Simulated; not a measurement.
## How the conductance of TaN/GaN/Mo changes with thickness

How fast does the current through TaN/GaN/Mo fall with each added layer? The lower electrode is TaN rock salt(001), the upper one Mo bcc(001); the barrier is GaN rock salt(001) (non-polar). In the first transport cell, after relaxation, the nearest pair of electrode and barrier is N–Ga at 2.14 Å, along the normal, at the lower face and Mo–N at 2.10 Å, along the normal, at the upper one. All share a net of side 3.125 Å, which strains the lower electrode by +0.0 %, the upper one by -0.8 % and the barrier by +3.5 %, against typed lattice constants near PBE's. The first steps treat the bulk electrodes alone.

Program: an electronic-structure code. Level of theory: PBE DFT, plane waves, PAW files, in the first sound run; inputs show where later runs differ. Results are calculated unless marked as measured.

### Step 1. The structure

Symmetry: Fm-3m, No. 225, cubic system. The conventional cell has a = 4.420 Å, b = 4.420 Å, c = 4.420 Å, α = 90.00°, β = 90.00°, γ = 90.00°. Nearest to N lie 6 Ta at 2.21 Å. Ta has 6 N at 2.21 Å nearest. Farther neighbours and most contacts between anions are not listed.

### Step 2. Layer spacing of the electrode, 4 atoms, electrode TaN rock salt(001)

The electrode is held to the junction's net and relaxed along the normal; its spacing is used for the ideal lead layers.

Contents of input.yaml:

```yaml
crystal:
  lattice:
    - [3.125, 0.0, 0.0]
    - [0.0, 3.125, 0.0]
    - [0.0, 0.0, 4.4204078323]
  atoms:
    - { symbol: "N", position: [0.0, 0.0, 0.0] }
    - { symbol: Ta, position: [0.5, 0.5, 0.0] }
    - { symbol: "N", position: [0.5, 0.5, 0.5] }
    - { symbol: Ta, position: [0.0, 0.0, 0.5] }
kpoints:
  mp_grid: { grid: [12, 12, 7] }
scf:
  occupations: { method: fermi_dirac, width: 0.1 }
  max_iter: 150
hamiltonian:
  xc: pbe
relax:
  f_tol: 0.01
  max_steps: 40
  cell: { fix: [a, b, angles] }
```

Command:

```console
$ dft run input.yaml --threads 4 --pin off --max-ram 10240MiB --backend cpu --events-out ev --progress --plain --runs-dir out
```

Numbers of over 12 decimals in the logs are rounded to 6 here.

The program printed:

```text
Engine: dft, aarch64-unknown-linux-gnu
Pseudopotentials: kind: paw
Pseudopotential: N, paw, valence charge 5, recommended cutoff 420 eV (normal), N.paw
Pseudopotential: Ta, paw, valence charge 13, recommended cutoff 420 eV (normal), Ta.paw
Functional definition: PBE
  parameter kappa = 0.804
  parameter beta = 0.066725
  exchange = pbe_x(kappa = kappa, mu = beta*pi^2/3)
  correlation = pbe_c(beta = beta)
Crystal: 4 atoms, lattice volume = 43.168 Å³
Basis set: ecut = 420 eV, 855 PW (Γ), exchange–correlation on 48×48×60 points (8 copies of the dense FFT grid, shifted against one another)
Bands: 22, of which v1, the nominal top of the filled ones, is band 18 counted from 1 (17 counted from 0)
Symmetry: 32 space group operations
Space group: I4/mmm (ITA 139), of the structure as read, at distance tolerance 3.5e-5 Å
k-points: 112 of 1008
Non-local potential: N, projectors of the file, l = 0: 2, l = 1: 2, l = 2: 1
Non-local potential: Ta, projectors of the file, l = 0: 3, l = 1: 2, l = 2: 2, l = 3: 1
PAW form: soft (Blöchl's): semilocal exchange-correlation on the pseudo side does not see the compensation charge
PAW one-centre angular grid: N, 110 points (default); XC on 64 Gauss nodes
PAW one-centre angular grid: Ta, 590 points (default); XC on 64 Gauss nodes
Initial density: superposition of atomic densities (neutral atoms: chi_scale 0, normalization atom), corrected by the library's trained network
Initial wavefunctions: pseudopotential atomic-orbital guess
Functional: x = pbe(κ = 0.804, μ = 0.219515), c = pbe(β = 0.066725)
SCF iter   1: F=—  HF=-20635.868165 eV  |F-HF|=—  |Δ(HF+E_count)|=         —  Δρ=1.76e-3  dr2=6.61e-4  ethr=1.77e-3  ⟨swp⟩=5.3  Hψ=23304  notcnv=0  defer=2
automatic band count: the SCF goes on with 26 bands, as 22 were too few: the levels above may hold too much charge
preconditioner: auto → Kerker (q_TF=auto, 2.647 Å⁻¹)  [metal: Δε(μ)=0.046 eV  Ē_g=10.902 eV  σ=0.100 eV  W_gap=0.11  n_scr=14 (ndim 8)  ℏωp=25.3 eV  f_vac=0.000  D(μ)=1.76/eV (n_scr^D=14)]
SCF iter   2: F=—  HF=-20635.868050 eV  |F-HF|=—  |Δ(HF+E_count)|=   1.16e-4  Δρ=9.59e-4  dr2=1.48e-4  ethr=1.84e-6  ⟨swp⟩=2.3  Hψ=5604  notcnv=0
SCF iter   3: F=—  HF=-20635.868287 eV  |F-HF|=—  |Δ(HF+E_count)|=   2.37e-4  Δρ=1.75e-4  dr2=9.22e-6  ethr=4.11e-7  ⟨swp⟩=2.0  Hψ=3763  notcnv=0
SCF iter   4: F=—  HF=-20635.868494 eV  |F-HF|=—  |Δ(HF+E_count)|=   2.07e-4  Δρ=5.89e-5  dr2=8.92e-7  ethr=2.56e-8  ⟨swp⟩=2.2  Hψ=4466  notcnv=0
iter 5 did not close the SCF: its close was put off for the readings that it lacked (scf_convergence_deferred on its scf_iter line)
SCF iter   5: F=-20635.868494 eV  HF=-20635.868494 eV  |F-HF|=7.43e-9  |Δ(HF+E_count)|=   5.12e-8  Δρ=7.04e-6  dr2=8.85e-9  ethr=2.48e-9  ⟨swp⟩=2.4  Hψ=4828  notcnv=0
SCF iter   6: F=-20635.868494 eV  HF=-20635.868494 eV  |F-HF|=4.04e-10  |Δ(HF+E_count)|=   8.77e-9  Δρ=1.87e-6  dr2=5.64e-10  ethr=2.46e-11  ⟨swp⟩=2.0  Hψ=8816  notcnv=0
SCF 1 converged in 6 iterations: F = -20635.868494 eV  dr2 = 5.64e-10
  greatest PAW one-centre occupation: 0.999 electrons in one spin orbital (limit 2), on the Ta atom at site 3 (counted from 0), in its partial waves of l = 0
relax step   1: F+E_penalty+E_count = -20635.86849367 eV  Δ(F+E_penalty+E_count) = +0.000e0 eV  max|allowed force component| = 4.758e-30 eV/Å  Δτ_max = 0.0000 Å  P = -0.518 GPa  Ω = 43.168 Å³  fix = [a, b, alpha, beta, gamma]  reactions: a -0.598, b -0.598 GPa  (6 SCF iters, dr2 threshold 1.00e-7 eV, accepted)
Crystal: 4 atoms, lattice volume = 43.145 Å³
Bands: 26, of which v1, the nominal top of the filled ones, is band 18 counted from 1 (17 counted from 0)
Initial density: handed on by an earlier stage of this run
Initial wavefunctions: those handed on with the density
iter 1 solved again at ethr=1.81e-8 eV; its pass at ethr=3.10e-3 eV (dr2=6.52e-6 eV) is discarded
SCF iter   1: F=—  HF=-20635.868380 eV  |F-HF|=—  |Δ(HF+E_count)|=         —  Δρ=1.54e-4  dr2=7.58e-6  ethr=1.81e-8  ⟨swp⟩=2.0  Hψ=13217  notcnv=0
preconditioner: auto → Kerker (q_TF=auto, 2.647 Å⁻¹)  [metal: Δε(μ)=0.047 eV  Ē_g=10.913 eV  σ=0.100 eV  W_gap=0.12  n_scr=14 (ndim 8)  ℏωp=25.3 eV  f_vac=0.000  D(μ)=1.75/eV (n_scr^D=14)]
SCF iter   2: F=—  HF=-20635.868589 eV  |F-HF|=—  |Δ(HF+E_count)|=   2.09e-4  Δρ=8.47e-5  dr2=2.40e-6  ethr=1.81e-8  ⟨swp⟩=2.0  Hψ=4362  notcnv=0
iter 3 did not close the SCF: its close was put off for the readings that it lacked (scf_convergence_deferred on its scf_iter line)
SCF iter   3: F=-20635.868588 eV  HF=-20635.868588 eV  |F-HF|=9.64e-9  |Δ(HF+E_count)|=   8.48e-7  Δρ=1.32e-5  dr2=3.94e-8  ethr=6.65e-9  ⟨swp⟩=2.1  Hψ=3785  notcnv=0
iter 4 did not close the SCF: its close was put off for the readings that it lacked (scf_convergence_deferred on its scf_iter line)
SCF iter   4: F=-20635.868588 eV  HF=-20635.868588 eV  |F-HF|=1.22e-9  |Δ(HF+E_count)|=  1.31e-10  Δρ=2.93e-6  dr2=3.09e-9  ethr=1.09e-10  ⟨swp⟩=2.2  Hψ=4152  notcnv=0
iter 5 did not close the SCF: its close was put off for the readings that it lacked (scf_convergence_deferred on its scf_iter line)
SCF iter   5: F=-20635.868588 eV  HF=-20635.868588 eV  |F-HF|=1.82e-11  |Δ(HF+E_count)|=  3.71e-10  Δρ=6.99e-7  dr2=9.16e-11  ethr=8.60e-12  ⟨swp⟩=2.5  Hψ=4427  notcnv=0
SCF iter   6: F=-20635.868588 eV  HF=-20635.868588 eV  |F-HF|=3.64e-12  |Δ(HF+E_count)|=  2.91e-11  Δρ=7.76e-8  dr2=1.64e-12  ethr=1.00e-12  ⟨swp⟩=1.0  Hψ=6272  notcnv=0
SCF 2 converged in 6 iterations: F = -20635.868588 eV  dr2 = 1.64e-12
relax step   2: F+E_penalty+E_count = -20635.86858816 eV  Δ(F+E_penalty+E_count) = -9.449e-5 eV  max|allowed force component| = 8.197e-30 eV/Å  Δτ_max = 0.0000 Å  P = -0.341 GPa  Ω = 43.145 Å³  energy of the carried Pulay correction = +7.134e-5 eV  fix = [a, b, alpha, beta, gamma]  reactions: a -0.529, b -0.529 GPa  (6 SCF iters, dr2 threshold 3.19e-7 eV, accepted)
Initial wavefunctions: pseudopotential atomic-orbital guess (no wavefunctions were taken with the density)
iter 1 solved again at ethr=3.68e-8 eV; its pass at ethr=3.10e-3 eV (dr2=1.33e-5 eV) is discarded
SCF iter   1: F=—  HF=-20635.868348 eV  |F-HF|=—  |Δ(HF+E_count)|=         —  Δρ=1.29e-5  dr2=2.88e-8  ethr=3.68e-8  ⟨swp⟩=3.5  Hψ=20157  notcnv=0
preconditioner: auto → Kerker (q_TF=auto, 2.647 Å⁻¹)  [metal: Δε(μ)=0.048 eV  Ē_g=10.912 eV  σ=0.100 eV  W_gap=0.12  n_scr=14 (ndim 8)  ℏωp=25.3 eV  f_vac=0.000  D(μ)=1.75/eV (n_scr^D=14)]
SCF iter   2: F=—  HF=-20635.868558 eV  |F-HF|=—  |Δ(HF+E_count)|=   2.10e-4  Δρ=5.01e-6  dr2=5.08e-9  ethr=7.99e-11  ⟨swp⟩=3.1  Hψ=5810  notcnv=0
SCF iter   3: F=—  HF=-20635.868558 eV  |F-HF|=—  |Δ(HF+E_count)|=  8.73e-10  Δρ=3.41e-6  dr2=2.24e-9  ethr=1.41e-11  ⟨swp⟩=1.0  Hψ=2912  notcnv=0
SCF iter   4: F=—  HF=-20635.868558 eV  |F-HF|=—  |Δ(HF+E_count)|=  8.08e-10  Δρ=8.46e-7  dr2=1.50e-10  ethr=6.23e-12  ⟨swp⟩=2.3  Hψ=3931  notcnv=0
SCF iter   5: F=—  HF=-20635.868558 eV  |F-HF|=—  |Δ(HF+E_count)|=  2.55e-11  Δρ=5.37e-7  dr2=5.57e-11  ethr=1.00e-12  ⟨swp⟩=1.0  Hψ=2912  notcnv=0
iter 6 did not close the SCF: its close was put off for the readings that it lacked (scf_convergence_deferred on its scf_iter line)
SCF iter   6: F=-20635.868558 eV  HF=-20635.868558 eV  |F-HF|=1.09e-11  |Δ(HF+E_count)|=  1.09e-11  Δρ=3.25e-7  dr2=1.96e-11  ethr=1.00e-12  ⟨swp⟩=1.0  Hψ=2912  notcnv=0
iter 7 did not close the SCF: its close was put off for the readings that it lacked (scf_convergence_deferred on its scf_iter line)
SCF iter   7: F=-20635.868558 eV  HF=-20635.868558 eV  |F-HF|=3.64e-12  |Δ(HF+E_count)|=  2.18e-11  Δρ=1.22e-7  dr2=2.59e-12  ethr=1.00e-12  ⟨swp⟩=1.0  Hψ=2912  notcnv=0
iter 8 did not close the SCF: its close was put off for the readings that it lacked (scf_convergence_deferred on its scf_iter line)
SCF iter   8: F=-20635.868558 eV  HF=-20635.868558 eV  |F-HF|=0.00e0  |Δ(HF+E_count)|=  3.64e-12  Δρ=6.05e-9  dr2=6.81e-15  ethr=1.00e-12  ⟨swp⟩=1.0  Hψ=2912  notcnv=0
iter 9 did not close the SCF: its close was put off for the readings that it lacked (scf_convergence_deferred on its scf_iter line)
SCF iter   9: F=-20635.868558 eV  HF=-20635.868558 eV  |F-HF|=0.00e0  |Δ(HF+E_count)|=  3.64e-12  Δρ=6.08e-9  dr2=7.57e-15  ethr=1.00e-12  ⟨swp⟩=1.0  Hψ=2912  notcnv=0
SCF iter  10: F=-20635.868558 eV  HF=-20635.868558 eV  |F-HF|=7.28e-12  |Δ(HF+E_count)|=  7.28e-12  Δρ=7.48e-10  dr2=2.49e-16  ethr=1.00e-12  ⟨swp⟩=1.2  Hψ=6305  notcnv=0
SCF 3 converged in 10 iterations: F = -20635.868558 eV  dr2 = 2.49e-16
relax step   3: F+E_penalty+E_count = -20635.86855814 eV  Δ(F+E_penalty+E_count) = +3.002e-5 eV  max|allowed force component| = 9.392e-30 eV/Å  Δτ_max = 0.0000 Å  P = -0.343 GPa  Ω = 43.145 Å³  fix = [a, b, alpha, beta, gamma]  reactions: a -0.530, b -0.530 GPa  stress off target by 3.15e-2 GPa on what of the cell is left free  SCF on the basis re-selected at this cell (its energy is not comparable with the rows above)  (10 SCF iters)
basis re-selected at this cell: Δ(F+E_penalty+E_count) = +3.002e-5 eV, ΔP = -0.002 GPa vs the last step (what re-selecting the basis moved, of the pressure what is left beyond the Pulay correction that the steps carried, after the strain that the cell walked since its last selection, with what the two solves' SCF thresholds leave and, on support functions, any second-order correction that the steps lacked; it is no m [...]
SCF converged after 10 iterations
Free energy (F): -20635.868558 eV
Harris-Foulkes:  -20635.868558 eV  (|F-HF|=7.28e-12)
Internal energy: -20635.812468 eV  (E = F + TS)
E sigma→0 (E₀):  -20635.840513 eV
Entropy (-TS):   -0.056090 eV (-14.022 meV/atom)
Fermi energy:    21.345386 eV
--- Per-component energies (eV) ---
  E_band       = -99.198068
  E_kinetic    = 1000.670695
  E_local      = -1185.976717  (includes V_loc(G=0)·N_el)
  E_nonlocal   = 119.610761
  E_hartree    = 398.208884
  E_xc         = -559.861251
  E_vxc        = -564.775856  (∫ρ·V_xc dr)
  E_paw        = -17048.425811  (= ΣΔE_a)
  E_vpaw       = -265.145031  (= ΣTr[D̂ρ^β])
  E_aug_tail   = 0.000313  (compensation charges beyond the density's cutoff)
  E_ewald      = -3360.039343
  E_smearing   = -0.056090  (= −TS)
  E_closure    = 0.000000  (closes the sum)
  Σ components = -20635.868558   (vs F -20635.868558, Δ=0.00e0)
--- Forces (eV/Å), atoms counted from 1 ---
  atom   1  N      0.00000000    -0.00000000     0.00000000
  atom   2  Ta     0.00000000    -0.00000000     0.00000000
  atom   3  N      0.00000000     0.00000000     0.00000000
  atom   4  Ta     0.00000000    -0.00000000    -0.00000000
  max |Σ_I F_I| component: 2.49e-29 eV/Å
--- Stress (GPa, compression-positive) ---
       -0.530252       0.000000       0.000000
        0.000000      -0.530252       0.000000
        0.000000       0.000000       0.031540
  P = ⅓ Tr σ = -0.3430 GPa (-3.430 kbar)
--- Relaxed structure (2 steps of the walk, 2 accepted, 1 SCFs on fresh bases) ---
  F+E_penalty+E_count = -20635.86855814 eV   max|allowed force component| = 9.392e-30 eV/Å   (the final SCF, on the basis selected at the relaxed cell)
  cell:  # Å, volume = 43.1450 Å³
    - [3.125, 0.0, 0.0]
    - [0.0, 3.125, 0.0]
    - [0.0, 0.0, 4.418050]
  atoms:
    - { symbol: N, position: [0.0, 0.0, 0.0] }
    - { symbol: Ta, position: [0.5, 0.5, 0.0] }
    - { symbol: N, position: [0.5, 0.5, 0.500000] }
    - { symbol: Ta, position: [0.0, 0.0, 0.500000] }
```

It took 5.1 s on 4 threads of Arm Neoverse V1, shared host; peak memory 0.41 GiB; 19 s of CPU time.

Little changed from the start: no atom moved by 0.005 Å and no cell edge by 0.1 %.

This step gave:

- free energy: -20635.8686 eV
- Fermi energy: 21.35 eV
- pressure: -0.3430 GPa

### Step 3. The strained electrode, 2 atoms, electrode Mo bcc(001)

System of this step: Mo. Symmetry: I4/mmm, No. 139, tetragonal system. Conventional cell: a = 3.125 Å, b = 3.125 Å, c = 3.167 Å, α = 90.00°, β = 90.00°, γ = 90.00°. Mo has 8 Mo at 2.72 Å nearest.

The electrode is held to the junction's net and relaxed along the normal; its spacing is used for the ideal lead layers.

input.yaml, the sections that differ from step 2:

```yaml
crystal:
  lattice:
    - [3.125, 0.0, 0.0]
    - [0.0, 3.125, 0.0]
    - [0.0, 0.0, 3.1675]
  atoms:
    - { symbol: Mo, position: [0.0, 0.0, 0.0] }
    - { symbol: Mo, position: [0.5, 0.5, 0.5] }
kpoints:
  mp_grid: { grid: [12, 12, 10] }
# scf, hamiltonian, relax: as in step 2
```

The program printed:

```text
[...]
Crystal: 2 atoms, lattice volume = 30.933 Å³
Basis set: ecut = 420 eV, 619 PW (Γ), exchange–correlation on 48×48×48 points (8 copies of the dense FFT grid, shifted against one another)
Bands: 18, of which v1, the nominal top of the filled ones, is band 14 counted from 1 (13 counted from 0)
Symmetry: 32 space group operations
[...]
k-points: 168 of 1440
[...]
SCF iter   1: F=—  HF=-9912.052010 eV  |F-HF|=—  |Δ(HF+E_count)|=         —  Δρ=3.02e-3  dr2=1.30e-3  ethr=1.77e-3  ⟨swp⟩=5.1  Hψ=13359  notcnv=0
[...]
SCF iter   6: F=-9912.051850 eV  HF=-9912.051850 eV  |F-HF|=2.87e-8  |Δ(HF+E_count)|=   1.67e-7  Δρ=1.40e-5  dr2=3.37e-8  ethr=3.57e-10  ⟨swp⟩=4.0  Hψ=10476  notcnv=0
SCF 1 converged in 6 iterations: F = -9912.051850 eV  dr2 = 3.37e-8
[...]
relax step   1: F+E_penalty+E_count = -9912.05184968 eV  Δ(F+E_penalty+E_count) = +0.000e0 eV  max|allowed force component| = 3.155e-30 eV/Å  Δτ_max = 0.0000 Å  P = +5.631 GPa  Ω = 30.933 Å³  fix = [a, b, alpha, beta, gamma]  reactions: a +7.101, b +7.101 GPa  (6 SCF iters, dr2 threshold 1.00e-7 eV, accepted)
Crystal: 2 atoms, lattice volume = 31.499 Å³
[...]
SCF iter   6: F=-9912.046094 eV  HF=-9912.046094 eV  |F-HF|=1.82e-12  |Δ(HF+E_count)|=  3.20e-10  Δρ=2.93e-7  dr2=8.22e-12  ethr=3.58e-12  ⟨swp⟩=1.1  Hψ=8827  notcnv=0
SCF 2 converged in 6 iterations: F = -9912.046094 eV  dr2 = 8.22e-12
relax step   2: F+E_penalty+E_count = -9912.04609395 eV  Δ(F+E_penalty+E_count) = +5.756e-3 eV  max|allowed force component| = 6.903e-31 eV/Å  Δτ_max = 0.0000 Å  P = +0.799 GPa  Ω = 31.499 Å³  energy of the carried Pulay correction = -1.744e-4 eV  fix = [a, b, alpha, beta, gamma]  (6 SCF iters, dr2 threshold 2.00e-7 eV, rejected (line search))
Crystal: 2 atoms, lattice volume = 31.115 Å³
[...]
SCF iter   6: F=-9912.053247 eV  HF=-9912.053247 eV  |F-HF|=1.82e-12  |Δ(HF+E_count)|=  1.69e-10  Δρ=2.04e-7  dr2=3.74e-12  ethr=1.00e-12  ⟨swp⟩=5.8  Hψ=13426  notcnv=0
SCF 3 converged in 6 iterations: F = -9912.053247 eV  dr2 = 3.74e-12
relax step   3: F+E_penalty+E_count = -9912.05324732 eV  Δ(F+E_penalty+E_count) = -1.398e-3 eV  max|allowed force component| = 2.219e-30 eV/Å  Δτ_max = 0.0000 Å  P = +4.014 GPa  Ω = 31.115 Å³  energy of the carried Pulay correction = -5.653e-5 eV  fix = [a, b, alpha, beta, gamma]  reactions: a +6.081, b +6.081 GPa  (6 SCF iters, accepted)
[...]
relax step   4: F+E_penalty+E_count = -9912.05325275 eV  Δ(F+E_penalty+E_count) = -5.430e-6 eV  max|allowed force component| = 2.219e-30 eV/Å  Δτ_max = 0.0000 Å  P = +4.082 GPa  Ω = 31.107 Å³  energy of the carried Pulay correction = -5.411e-5 eV  fix = [a, b, alpha, beta, gamma]  reactions: a +6.124, b +6.124 GPa  (6 SCF iters, dr2 threshold 3.64e-8 eV, accepted)
[...]
SCF iter   8: F=-9912.053309 eV  HF=-9912.053309 eV  |F-HF|=1.82e-12  |Δ(HF+E_count)|=    0.00e0  Δρ=1.00e-10  dr2=1.22e-18  ethr=1.00e-12  ⟨swp⟩=1.0  Hψ=6732  notcnv=0
SCF 5 converged in 8 iterations: F = -9912.053309 eV  dr2 = 1.22e-18
relax step   5: F+E_penalty+E_count = -9912.05330920 eV  Δ(F+E_penalty+E_count) = -5.646e-5 eV  max|allowed force component| = 3.796e-30 eV/Å  Δτ_max = 0.0000 Å  P = +4.081 GPa  Ω = 31.107 Å³  fix = [a, b, alpha, beta, gamma]  reactions: a +6.123, b +6.123 GPa  stress off target by 4.04e-3 GPa on what of the cell is left free  SCF on the basis re-selected at this cell (its energy is not comparable with the rows above)  (8 SCF iters)
basis re-selected at this cell: Δ(F+E_penalty+E_count) = -5.646e-5 eV, ΔP = -0.001 GPa vs the last step (what re-selecting the basis moved, of the pressure what is left beyond the Pulay correction that the steps carried, after the strain that the cell walked since its last selection, with what the two solves' SCF thresholds leave and, on support functions, any second-order correction that the steps lacked; it is no m [...]
SCF converged after 8 iterations
Free energy (F): -9912.053309 eV
[...]
Internal energy: -9912.013444 eV  (E = F + TS)
E sigma→0 (E₀):  -9912.033377 eV
Entropy (-TS):   -0.039865 eV (-19.933 meV/atom)
Fermi energy:    21.238239 eV
[...]
--- Stress (GPa, compression-positive) ---
        6.122803      -0.000000       0.000000
       -0.000000       6.122803       0.000000
        0.000000       0.000000      -0.004039
  P = ⅓ Tr σ = 4.0805 GPa (40.805 kbar)
--- Band table (eV; the first three rows and the last of 168) ---
  k-point 0: bands = [... 10 lower, 15.7821, 19.7864, 19.7864, 20.0047, 22.7538, 23.0328, 25.1901, 25.2574]
  k-point 1: bands = [... 10 lower, 15.9150, 19.7855, 19.7855, 20.0993, 22.4628, 23.1174, 24.6792, 24.6792]
  k-point 2: bands = [... 10 lower, 16.4158, 19.8100, 19.8100, 20.3798, 21.6939, 23.3495, 23.5337, 23.5337]
  k-point 167: bands = [... 10 lower, 18.6319, 18.6319, 18.6319, 18.6319, 23.6066, 23.6066, 23.7677, 23.7677]
--- Relaxed structure (4 steps of the walk, 3 accepted, 1 SCFs on fresh bases) ---
[...]
cell:  # Å, volume = 31.1074 Å³
    - [3.125, 0, 0.0]
    - [0, 3.125, 0.0]
    - [0.0, 0.0, 3.185394]
  atoms:
    - { symbol: Mo, position: [0.0, 0.0, 0.0] }
    - { symbol: Mo, position: [0.5, 0.5, 0.5] }
```

The job ended after 6.1 s (4 threads; peak memory 0.39 GiB).

Relaxation path:

```csv
step,energy less that of the first step (eV),largest force component (eV/Å),pressure (GPa),volume (Å³)
1,0.0000,0.0000,5.63,30.93
2,0.0058,0.0000,0.80,31.50
3,-0.0014,0.0000,4.01,31.12
4,-0.0014,0.0000,4.08,31.11
5*,-0.0015,0.0000,4.08,31.11
```

Relaxation steps marked * repeat the geometry before them on a plane-wave basis chosen anew for their cell, so energy and pressure can jump there. Relaxation step 2 was tried and not accepted.

The run keeps the 32 symmetry operations that it works with, so distortions that break them were not tested.

```csv
"conventional cell, symmetrised",before,after,change
a (Å),3.125,3.125,+0.0 %
b (Å),3.125,3.125,+0.0 %
c (Å),3.167,3.185,+0.6 %
volume (Å³/atom),15.47,15.55,+0.6 %
```

The relaxed structure:

```cif
data_structure
_symmetry_space_group_name_H-M 'P 1'
_symmetry_Int_Tables_number 1
_cell_length_a 3.1250
_cell_length_b 3.1250
_cell_length_c 3.1854
_cell_angle_alpha 90.000
_cell_angle_beta 90.000
_cell_angle_gamma 90.000
_cell_volume 31.11
loop_
_atom_site_label
_atom_site_type_symbol
_atom_site_fract_x
_atom_site_fract_y
_atom_site_fract_z
_atom_site_occupancy
Mo1 Mo 0.00000 0.00000 0.00000 1
Mo2 Mo 0.50000 0.50000 0.50000 1
```

This step gave:

* free energy: -9912.0533 eV
* Fermi energy: 21.24 eV
* pressure: 4.081 GPa

The cell grew by 0.6 % in volume.

[end of part 1 of 6]

[Logs are printed without paths, hosts, clocks, repeated set-up lines and the standing remarks that a program may print on its own settings, such as how far it seeks lower states.]

[Hosts, paths, dates, database ids (printed as entryN), source tags and the programs' standing remarks are cut or masked in the printed files.]
